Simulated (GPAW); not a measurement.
Records of electronic-structure calculations.

C/Ta(110) in an electric field. The cell holds 5 atoms: 4 Ta and 1 C. Cell: a = 2.867 Å, b = 2.867 Å, c = 23.482 Å, α = 90.0°, β = 90.0°, γ = 70.5°. Vacuum lies along c. The calculation used GPAW, PAW setups; slab in vacuum (and 2 further levels or steps) in GPAW 26.7.0, with mode pw, cutoff 500 eV, PBE, k mesh (12, 12), fermi-dirac smearing, smearing width 0.1 eV, nbands 160, dipole on, probe 4.8 Å in one of its runs. The work function, upper and lower face is 6.905 and 4.770 eV. The dipole along the normal is -0.0915 e Å, the induced dipole per field is 0.518 e Å per V/Å and the out-of-plane polarisability per area, α/(ε0 A) is 12.1 Å. It took 9 runs, 76 min in all on 1 thread of Intel Xeon Platinum 8375C at 2.90GHz (Ice Lake), shared host (the runs of this entry). The field induces 0.518 e Å per V/Å, a polarisable thickness α/(ε0 A) of 12.1 Å beside 8.97 Å between the outermost nuclei. A perfect conductor would give the distance between its two image planes; a dielectric of thickness t gives t(1 - 1/ε). The two faces differ by 2.1 eV, the step that the slab's dipole makes (e p/(ε0 A) gives 2.1 eV), so the dipole layer is needed. The in-plane lattice was kept as typed, which isn't the functional's own and leaves some strain; spin-orbit coupling and temperature are left out.

[Hosts, paths, dates, database ids (printed as entryN), source tags and the programs' standing remarks are cut or masked in the printed files.]
